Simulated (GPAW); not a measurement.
# A GW chain in GPAW: GaS (GaSe-type monolayer)

Wanted: ground state, empty states, screening and self-energy for GaS (GaSe-type monolayer).

Program: GPAW 26.7.0. Level of theory: LDA and many-body steps on it, plane waves. Results are calculated unless marked as measured.

### 1. Starting point

The cell holds 4 atoms: 2 Ga and 2 S. Its edges and angles: a = 3.477 Å, b = 3.477 Å, c = 15.300 Å, α = 90.0°, β = 90.0°, γ = 120.0°. Vacuum lies along c.

Structure file:

```cif
data_structure
_symmetry_space_group_name_H-M 'P 1'
_symmetry_Int_Tables_number 1
_cell_length_a 3.4771
_cell_length_b 3.4771
_cell_length_c 15.3000
_cell_angle_alpha 90.000
_cell_angle_beta 90.000
_cell_angle_gamma 120.000
_cell_volume 160.20
loop_
_atom_site_label
_atom_site_type_symbol
_atom_site_fract_x
_atom_site_fract_y
_atom_site_fract_z
_atom_site_occupancy
Ga1 Ga 0.33333 0.66667 0.57974 1
Ga2 Ga 0.33333 0.66667 0.42026 1
S3 S 0.66667 0.33333 0.64015 1
S4 S 0.66667 0.33333 0.35985 1
```

The start is a generated structure, not a measured one.

### 2. Relaxation

This step: GPAW 26.7.0; DFT, LDA, plane waves, PAW.

Gaps follow bond lengths, so the structure is brought to rest first.

Contents of run.py:

```python
import json
import numpy as np
from gpaw.mpi import world
from ase import Atoms
from ase.constraints import FixSymmetry
from ase.filters import FrechetCellFilter
from ase.optimize import BFGS
from gpaw import GPAW, PW, FermiDirac

atoms = Atoms(['Ga', 'Ga', 'S', 'S'],
    cell=[[3.4771060000, 0.0000000000, 0.0000000000],
      [-1.7385530000, 3.0112621277, 0.0000000000],
      [0.0000000000, 0.0000000000, 15.3000000000]],
    scaled_positions=[[0.3333333333, 0.6666666667, 0.5797385622],
      [0.3333333333, 0.6666666667, 0.4202614378],
      [0.6666666667, 0.3333333333, 0.6401499347],
      [0.6666666667, 0.3333333333, 0.3598500653]],
    pbc=(True, True, False))
atoms.set_constraint(FixSymmetry(atoms))
atoms.calc = GPAW(mode=PW(550),
    xc='LDA',
    kpts={'size': (9, 9, 1), 'gamma': True},
    occupations=FermiDirac(0.02),
    convergence={'density': 1e-5},
    txt='relax.txt')
steps = []
opt = BFGS(FrechetCellFilter(atoms, mask=[1, 1, 0, 0, 0, 1]), logfile='bfgs.log')
opt.attach(lambda: steps.append([atoms.get_potential_energy(), atoms.cell[:], atoms.positions.copy(), atoms.get_forces()]))
converged = opt.run(fmax=0.03, steps=50)
res = {'converged': bool(converged), 'steps': steps, 'cell': atoms.cell[:], 'frac': atoms.get_scaled_positions()}

if world.rank == 0:
    with open('result.json', 'w') as f:
        json.dump(res, f, default=lambda x: x.tolist())
```

The run is started by

```bash
$ mpirun -n 8 gpaw python run.py
```

Numbers of over 12 decimals in the logs are rounded to 6 here.

What it wrote:

```text
Step     Time          Energy          fmax
BFGS:    0       -18.503481        2.271216
BFGS:    1       -18.794971        1.423460
BFGS:    2       -18.941052        0.594751
[...]
BFGS:    9       -19.009687        0.075202
BFGS:   10       -19.009900        0.029666
```

Wall time 31 s (8 MPI ranks of Arm Neoverse V1, shared host); peak memory 1.7 GiB.

The steps of the relaxation:

```
step  energy less that of the first step (eV)  largest force (eV/Å)
   1                                   0.0000                2.2712
   2                                  -0.2915                1.4235
   3                                  -0.4376                0.5948
   4                                  -0.4560                0.5905
   5                                  -0.5016                0.2178
   6                                  -0.5041                0.0632
   7                                  -0.5046                0.0475
   8                                  -0.5049                0.0552
   9                                  -0.5057                0.0849
  10                                  -0.5062                0.0752
  11                                  -0.5064                0.0297
```

The atoms that moved most (Å):

```
atom     dx     dy      dz  length
  S3  0.000  0.000   0.160   0.160
  S4  0.000  0.000  -0.160   0.160
 Ga1  0.000  0.000  -0.010   0.010
 Ga2  0.000  0.000   0.010   0.010
```

Final coordinates:

```
Ga S
1.0
     3.54969    0.00000    0.00000
    -1.77484    3.07412    0.00000
     0.00000    0.00000   15.30000
Ga S
2 2
Direct
  0.33333 0.66667 0.57908
  0.33333 0.66667 0.42092
  0.66667 0.33333 0.65060
  0.66667 0.33333 0.34940
```

### 3. Ground state

The ground-state density comes first.

Contents of run.py:

```python
import json
import numpy as np
from gpaw.mpi import world
from ase import Atoms
from gpaw import GPAW, PW, FermiDirac

atoms = Atoms(['Ga', 'Ga', 'S', 'S'],
    cell=[[3.5496892870, 0.0000000000, 0.0000000000],
      [-1.7748446435, 3.0741210981, 0.0000000000],
      [0.0000000000, 0.0000000000, 15.3000000000]],
    scaled_positions=[[0.3333333333, 0.6666666667, 0.5790826874],
      [0.3333333333, 0.6666666667, 0.4209173126],
      [0.6666666667, 0.3333333333, 0.6505963930],
      [0.6666666667, 0.3333333333, 0.3494036070]],
    pbc=(True, True, False))
calc = GPAW(mode=PW(450),
    xc='LDA',
    kpts={'size': (12, 12, 1), 'gamma': True},
    occupations=FermiDirac(0.001),
    nbands=-8,
    convergence={'density': 1e-6, 'bands': -3},
    maxiter=100,
    txt='gs.txt')
atoms.calc = calc
res = {'energy': atoms.get_potential_energy()}
kpts = calc.get_ibz_k_points()
res['kpts'] = kpts
res['eigenvalues'] = [calc.get_eigenvalues(kpt=k) for k in range(len(kpts))]
res['n_electrons'] = calc.get_number_of_electrons()
calc.write('gs.gpw')

if world.rank == 0:
    with open('result.json', 'w') as f:
        json.dump(res, f, default=lambda x: x.tolist())
```

The run is started by

```bash
$ mpirun -n 8 gpaw python run.py
```

What it wrote:

```text
__  _  _
 | _ |_)|_||  |
 |__||  | ||/\| - 26.7.0

Input parameters:
  mode=PW(ecut=450.000000),
  convergence={'density': 1e-06, 'bands': -3},
  kpts=MonkhorstPack(size=(12, 12, 1), gamma=True),
  maxiter=100,
  nbands=-8,
  occupations=Occupations(name='fermi-dirac', width=0.001, fixmagmom=False),
  xc=XC(name='LDA')
  [... matrices ...]
Diagonalizing LCAO Hamiltonian
Converting LCAO to pw mode

           S
        Ga

        Ga

           S

Atoms  # Å, Bohr magnetons
|   | symbol |         x |        y |        z |    initial magnetic moments |
| 0 |     Ga | -0.000000 | 2.049414 | 8.859965 | ( 0.0000,  0.0000,  0.0000) |
| 1 |     Ga | -0.000000 | 2.049414 | 6.440035 | ( 0.0000,  0.0000,  0.0000) |
| 2 |      S |  1.774845 | 1.024707 | 9.954125 | ( 0.0000,  0.0000,  0.0000) |
| 3 |      S |  1.774845 | 1.024707 | 5.345875 | ( 0.0000,  0.0000,  0.0000) |

Unit cell  # Å
| periodic |         x |        y |         z |   lengths |     angles |
|      yes |  3.549689 | 0.000000 |  0.000000 |  3.549689 |  90.000000 |
|      yes | -1.774845 | 3.074121 |  0.000000 |  3.549689 |  90.000000 |
|       no |  0.000000 | 0.000000 | 15.300000 | 15.300000 | 120.000000 |

Number of symmetries: 12
Symmetry operations  # r_c * U_cc + t_c -> r_c
|    | kind |            matrix            |
|  0 |  σ   |  1, 1, 0,  0,-1, 0,  0, 0, 1 |
|  1 |  C2  |  1, 1, 0,  0,-1, 0,  0, 0,-1 |
|  2 |  E   |  1, 0, 0,  0, 1, 0,  0, 0, 1 |
|  3 |  σ   |  1, 0, 0,  0, 1, 0,  0, 0,-1 |
|  4 |  C3  |  0, 1, 0, -1,-1, 0,  0, 0, 1 |
|  5 |  S3  |  0, 1, 0, -1,-1, 0,  0, 0,-1 |
|  6 |  σ   |  0,-1, 0, -1, 0, 0,  0, 0, 1 |
|  7 |  C2  |  0,-1, 0, -1, 0, 0,  0, 0,-1 |
|  8 |  σ   | -1, 0, 0,  1, 1, 0,  0, 0, 1 |
|  9 |  C2  | -1, 0, 0,  1, 1, 0,  0, 0,-1 |
| 10 |  C3  | -1,-1, 0,  1, 0, 0,  0, 0, 1 |
| 11 |  S3  | -1,-1, 0,  1, 0, 0,  0, 0,-1 |

BZ-sampling:
  Number of BZ points: 144
  Number of IBZ points: 19

  Monkhorst-Pack size: [12, 12, 1]
  Monkhorst-Pack shift: [0.041667, 0.041667, 0.0]

K-points  # in reciprocal-cell coordinates
|     |                                coordinates |     weight |
|   0 | ( -0.00000000,  -0.00000000,   0.00000000) | 0.00694444 |
|   1 | (  0.08333333,  -0.00000000,   0.00000000) | 0.04166667 |
|   2 | (  0.16666667,  -0.08333333,   0.00000000) | 0.04166667 |
|   3 | (  0.16666667,  -0.00000000,   0.00000000) | 0.04166667 |
|   4 | (  0.25000000,  -0.08333333,   0.00000000) | 0.08333333 |
|   5 | (  0.25000000,  -0.00000000,   0.00000000) | 0.04166667 |
|   6 | (  0.33333333,  -0.16666667,   0.00000000) | 0.04166667 |
|   7 | (  0.33333333,  -0.08333333,   0.00000000) | 0.08333333 |
|   8 | (  0.33333333,  -0.00000000,   0.00000000) | 0.04166667 |
|   9 | (  0.33333333,   0.33333333,   0.00000000) | 0.01388889 |
| ... |                                            |            |
|  18 | (  0.50000000,   0.50000000,   0.00000000) | 0.02083333 |

Plane wave coefficients: 3654
Cutoff: 450.000000 eV

Spin-components: 1 (collinear spins)
Bands:           17
Projectors:      20
Spin-degeneracy: 2
Datatype:        complex128

  Storage: CPU
  Wave functions: 18_692_656 bytes (2_336_582 per core)
  Projectors: 25_290_064 bytes (3_161_258 per core)
  [... matrices ...]
Parallelization:
  kpt:    4
  domain: 2
  band:   1

Density:
  Valence electrons: 18.0
  Components: 1
  Grid points: [18 18 75]
  Charge: 0.0  # |e|

Potential:
  Grid points: [18 18 75]

species:
  Ga:
    name:    Gallium
    Z:       31.0
    valence: 3
    core:    28
    charge:  0.0  # [|e|]
    compensation charges:
      type: gauss
      rc: 0.37  # [Å]
      lmax: 2
    cutoffs:
      filter: 2.06  # [Å]
      core: 4.17  # [Å]
    projectors
    | kind |    occ | energy [eV] | rcut [Å] |
    |   4s |  2.000 |      -9.167 |    1.164 |
    |   4p |  1.000 |      -2.734 |    1.164 |
    |    s |        |      18.045 |    1.164 |
    |    p |        |      24.478 |    1.164 |
    |    d |        |       0.000 |    1.164 |

    Using partial waves for Ga as LCAO basis

  S:
    name:    Sulfur
    Z:       16.0
    valence: 6
    core:    10
    charge:  0.0  # [|e|]
    compensation charges:
      type: gauss
      rc: 0.24  # [Å]
      lmax: 2
    cutoffs:
      filter: 1.77  # [Å]
      core: 1.66  # [Å]
    projectors
    | kind |    occ | energy [eV] | rcut [Å] |
    |   3s |  2.000 |     -17.278 |    0.974 |
    |   3p |  4.000 |      -7.106 |    0.979 |
    |    s |        |       9.933 |    0.974 |
    |    p |        |      20.105 |    0.979 |
    |    d |        |       0.000 |    0.900 |

    Using partial waves for S as LCAO basis

Reference energy: -127265.280093  # eV

eigensolver:
  PPCG
  Converge bands: -3
  niter=2

density mixing:
  MSR1-Mixer
  Pratt-step length: 0.05
  Maximum mixing coefficient: 0.75
  Old densities: 10
  SVD Regularization: 0.005
  Good broyden scale: 1.0
  Trust region scale: 1.0
  Backstep threshold: 4.0
  History deletion threshold: 6.0
  Fourier metric: weight=20.0, sigma=0.015

occupation numbers:
  Fermi-Dirac:
    width: 0.0010  # eV

poisson solver:
  ecut: 3600.000000  # eV

xc functional:
  name: None

Initialization done in: 0.786 s

convergence criteria:
- Maximum integral of absolute [dens]ity change: 1e-06 electrons / valence electron
- Maximum [total energy] change in last 3 cyles: 0.0005 eV / valence electron
- Maximum integral of absolute [eigenst]ate change: 4e-08 eV^2 / valence electron
maximum number of iterations: 100

SCF iterations
|iter     |     time |      energy | eigst |  dens |
|iter:   1|  |  -19.371845 | +0.71 |       |
|iter:   2|  |  -19.319843 | -0.71 | -0.93 |
|iter:   3|  |  -19.079339 | -1.02 | -0.97 |
|iter:   4|  |  -19.012402 | -1.50 | -1.35 |
|iter:   5|  |  -19.002198 | -2.36 | -1.71 |
|iter:   6|  |  -18.999551 | -3.22 | -2.05 |
|iter:   7|  |  -18.999539c| -4.43 | -2.82 |
|iter:   8|  |  -18.999541c| -5.56 | -3.50 |
|iter:   9|  |  -18.999541c| -6.31 | -4.04 |
|iter:  10|  |  -18.999541c| -7.11 | -4.75 |
|iter:  11|  |  -18.999541c| -7.54c| -5.28 |
|iter:  12|  |  -18.999541c| -7.96c| -6.03c|

Converged in 12 steps
SCF loop duration: 3.939 s (0.328 s/step)
Energy contributions relative to reference atoms: (reference = -127265.280093)
  [... matrices ...]
Energy contributions:
  Kinetic:          44.514989
  Coulomb:         -40.127530
  Zero:              0.132304
  External:          0.000000
  Xc:              -23.519305
  Entropy:          -0.000000
  Spinorbit:         0.000000
  ----------------------------
  Free energy:     -18.999541
  Extrapolated:    -18.999541

dipole moment: (-0.702542, 0.405553, -0.000224)  # |e|*Ang

Fermi level: -0.175
Eigenvalues  # (at kpt = [-0.000, -0.000, 0.000])
| band index |      eig [eV] | occ [0-2] |
|          0 |       -14.836 |     2.000 |
|          1 |       -14.626 |     2.000 |
|          2 |        -7.485 |     2.000 |
|          3 |        -4.733 |     2.000 |
|          4 |        -2.094 |     2.000 |
|          5 |        -2.094 |     2.000 |
|          6 |        -1.994 |     2.000 |
|          7 |        -1.994 |     2.000 |
|          8 |        -1.482 |     2.000 |
|          9 |         1.358 |     0.000 |
|         10 |         2.369 |     0.000 |
|         11 |         4.092 |     0.000 |
|         12 |         4.092 |     0.000 |
|         13 |         4.571 |     0.000 |
|         14 |         4.839 |     0.000 |
|         15 |         5.306 |     0.000 |
|         16 |         5.306 |     0.000 |

Gap: 2.485 eV
Transition (v -> c):
  (s=0, k=3, n=8, [0.17, -0.00, 0.00]) -> (s=0, k=18, n=9, [0.50, 0.50, 0.00])
Direct/indirect transitions are different
Direct gap: 2.840 eV
Transition at: (s=0, k=0, n=8, [-0.00, -0.00, 0.00])
vacuum-level: 5.134  # V
# Writing to gs.gpw (mode='')
  [... matrices ...]
```

Wall time 6.5 s (8 MPI ranks); peak memory 1.2 GiB.

Numbers from this step:

```
total energy               : -19.00 eV
gap                        : 2.485 eV
k of the valence top       : 0.1667, 0, 0
k of the conduction bottom : 0.5, 0.5, 0
least direct gap           : 2.840 eV
```

The gap is indirect, with the least direct gap 0.36 eV higher.

### 4. Bands along the symmetry lines

The cheap functional maps the bands first; the places of the edges decide which points the dearer methods must see.

Contents of run.py:

```python
import json
import numpy as np
from gpaw.mpi import world
from gpaw import GPAW

path = [[0.000000, 0.000000, 0.000000],
    [0.062500, 0.000000, 0.000000],
    [0.125000, 0.000000, 0.000000],
    [0.187500, 0.000000, 0.000000],
    [0.250000, 0.000000, 0.000000],
    [0.312500, 0.000000, 0.000000],
    [0.375000, 0.000000, 0.000000],
    [0.437500, 0.000000, 0.000000],
    [0.500000, 0.000000, 0.000000],
    [0.479167, 0.041667, 0.000000],
    [0.458333, 0.083333, 0.000000],
    [0.437500, 0.125000, 0.000000],
    [0.416667, 0.166667, 0.000000],
    [0.395833, 0.208333, 0.000000],
    [0.375000, 0.250000, 0.000000],
    [0.354167, 0.291667, 0.000000],
    [0.333333, 0.333333, 0.000000],
    [0.291667, 0.291667, 0.000000],
    [0.250000, 0.250000, 0.000000],
    [0.208333, 0.208333, 0.000000],
    [0.166667, 0.166667, 0.000000],
    [0.125000, 0.125000, 0.000000],
    [0.083333, 0.083333, 0.000000],
    [0.041667, 0.041667, 0.000000],
    [0.000000, 0.000000, 0.000000]]
calc = GPAW('gs.gpw').fixed_density(kpts=path,
    symmetry='off',
    nbands=19,
    convergence={'bands': 15},
    txt='bands.txt')
res = {}
kpts = calc.get_ibz_k_points()
res['kpts'] = kpts
res['eigenvalues'] = [calc.get_eigenvalues(kpt=k) for k in range(len(kpts))]
res['n_electrons'] = calc.get_number_of_electrons()

if world.rank == 0:
    with open('result.json', 'w') as f:
        json.dump(res, f, default=lambda x: x.tolist())
```

The run is started by

```bash
$ mpirun -n 8 gpaw python run.py
```

What it wrote:

```text
Diagonalizing LCAO Hamiltonian
Converting LCAO to pw mode
convergence criteria:
- Maximum integral of absolute [eigenst]ate change: 4e-08 eV^2 / valence electron
maximum number of iterations: 100

SCF iterations
|iter     |     time |      energy | eigst |  dens |
|iter:   1|  |             | +0.83 |       |
|iter:   2|  |             | -0.45 |       |
|iter:   3|  |             | -0.96 |       |
[...]
|iter:  10|  |             | -6.63 |       |
|iter:  11|  |             | -7.25 |       |
|iter:  12|  |             | -7.78c|       |
SCF steps: 12
  __  _  _
 | _ |_)|_||  |
 |__||  | ||/\| - 26.7.0

Input parameters:
  mode=PW(ecut=450.000000),
  convergence={'bands': 15},
  gpts=array([18, 18, 75]),
  kpts=KPoints(kpts=array([[0.      , 0.      , 0.      ],
         [0.0625  , 0.      , 0.      ],
         [0.125   , 0.      , 0.      ],
         [0.1875  , 0.      , 0.      ],
[...]
[0.479167, 0.041667, 0.      ],
         [0.458333, 0.083333, 0.      ],
[...]
[0.416667, 0.166667, 0.      ],
[...]
[0.25    , 0.25    , 0.      ],
[...]
[0.125   , 0.125   , 0.      ],
         [0.083333, 0.083333, 0.      ],
         [0.041667, 0.041667, 0.      ],
         [0.      , 0.      , 0.      ]])),
  maxiter=100,
  nbands=19,
  occupations=Occupations(name='fermi-dirac', width=0.001, fixmagmom=False),
  parallel={},
  symmetry=Symmetry(point_group=False, time_reversal=False),
  xc=XC(name='LDA')
  [... matrices ...]
timing:  # [seconds]
  Total: 0.025  # ━━━━━━━━━━━━━━━━━━━━━━━━━━━━━━━━━━━━━━━━━━━━━━━━━━━━━━━━━━━
```

Wall time 7.4 s (8 MPI ranks); peak memory 1.3 GiB.

This step gave:

- gap: 2.486 eV
- k of the valence top: 0.0833, 0.0833, 0
- k of the conduction bottom: 0.5, 0, 0
- least direct gap: 2.840 eV

The gap is 2.486 eV, +0.001 eV from the run before at this level.

The electronic bands at the labelled points (eV, zero at the top of the highest filled band):

```
  point  band 6  band 7  band 8  band 9  band 10  band 11  band 12  band 13
      Γ   -0.74   -0.64   -0.64   -0.13     2.71     3.72     5.45     5.45
halfway   -2.36   -1.52   -1.34   -0.08     3.18     3.66     5.59     5.62
      M   -2.11   -1.89   -1.82   -1.25     2.49     2.80     4.55     4.80
halfway   -3.01   -2.51   -1.65   -1.23     2.95     3.56     5.10     5.48
      K   -3.88   -2.21   -1.54   -1.38     2.64     3.98     5.01     5.71
halfway   -2.26   -2.23   -1.98   -0.13     3.76     4.16     5.00     6.10
      Γ   -0.74   -0.64   -0.64   -0.13     2.71     3.72     5.45     5.45
```

### 5. Empty states on the mesh, 9×9×1 mesh, 281 bands

The sums over transitions need many empty states on a uniform mesh; this step solves for them.

Contents of run.py:

```python
import json
import numpy as np
from gpaw.mpi import world
from gpaw import GPAW

calc = GPAW('gs.gpw').fixed_density(kpts={'size': (9, 9, 1), 'gamma': True},
    parallel={'domain': 1, 'band': 1},
    txt='nscf.txt')
calc.diagonalize_full_hamiltonian(nbands=281)
calc.write('full.gpw', mode='all')
res = {}
kpts = calc.get_ibz_k_points()
res['kpts'] = kpts
res['eigenvalues'] = [calc.get_eigenvalues(kpt=k) for k in range(len(kpts))]
res['n_electrons'] = calc.get_number_of_electrons()

if world.rank == 0:
    with open('result.json', 'w') as f:
        json.dump(res, f, default=lambda x: x.tolist())
```

The run is started by

```bash
$ mpirun -n 8 gpaw python run.py
```

What it wrote:

```text
Diagonalizing LCAO Hamiltonian
Converting LCAO to pw mode
convergence criteria:
- Maximum integral of absolute [eigenst]ate change: 4e-08 eV^2 / valence electron
maximum number of iterations: 100

SCF iterations
|iter     |     time |      energy | eigst |  dens |
|iter:   1|  |             | +0.69 |       |
|iter:   2|  |             | -0.73 |       |
|iter:   3|  |             | -1.55 |       |
[...]
|iter:  12|  |             | -6.77 |       |
|iter:  13|  |             | -7.27 |       |
|iter:  14|  |             | -7.84c|       |
SCF steps: 14
  __  _  _
 | _ |_)|_||  |
 |__||  | ||/\| - 26.7.0

Input parameters:
  mode=PW(ecut=450.000000),
  convergence={'density': 1e-06, 'bands': -3},
  gpts=array([18, 18, 75]),
  kpts=MonkhorstPack(size=(9, 9, 1), gamma=True),
  maxiter=100,
  nbands=17,
  occupations=Occupations(name='fermi-dirac', width=0.001, fixmagmom=False),
  parallel={'domain': 1, 'band': 1},
  xc=XC(name='LDA')
Matrix size: 3617x3617
# Writing to full.gpw (mode='all')
  [... matrices ...]

timing:  # [seconds]
  Total: 86.560  # ━━━━━━━━━━━━━━━━━━━━━━━━━━━━━━━━━━━━━━━━━━━━━━━━━━━━━━━━━━
```

Wall time 92 s (8 MPI ranks); peak memory 8 GiB; 12 min of CPU time.

Numbers from this step:

| Property | Result |
| --- | --- |
| gap | 2.494 eV |
| k of the valence top | 0.2222, -0.1111, 0 |
| k of the conduction bottom | 0.4444, 0, 0 |
| least direct gap | 2.840 eV |
| k points computed | 12 |
| lowest point of the top converged band, above the valence top | 77.0313 eV |

On this mesh the gap is 2.494 eV.

(Continued in part 2 of 2.)

[Paths, hosts, dates, memory and timing lines, banners, echoed tables and standing remarks are left out of the program output.]

[Logs are printed without paths, hosts, clocks, repeated set-up lines and the standing remarks that a program may print on its own settings, such as how far it seeks lower states.]

[Runs of the session that timed out or met a known fault of the program may be left out.]

[Hosts, paths, dates, database ids (printed as entryN), source tags and the programs' standing remarks are cut or masked in the printed files.]
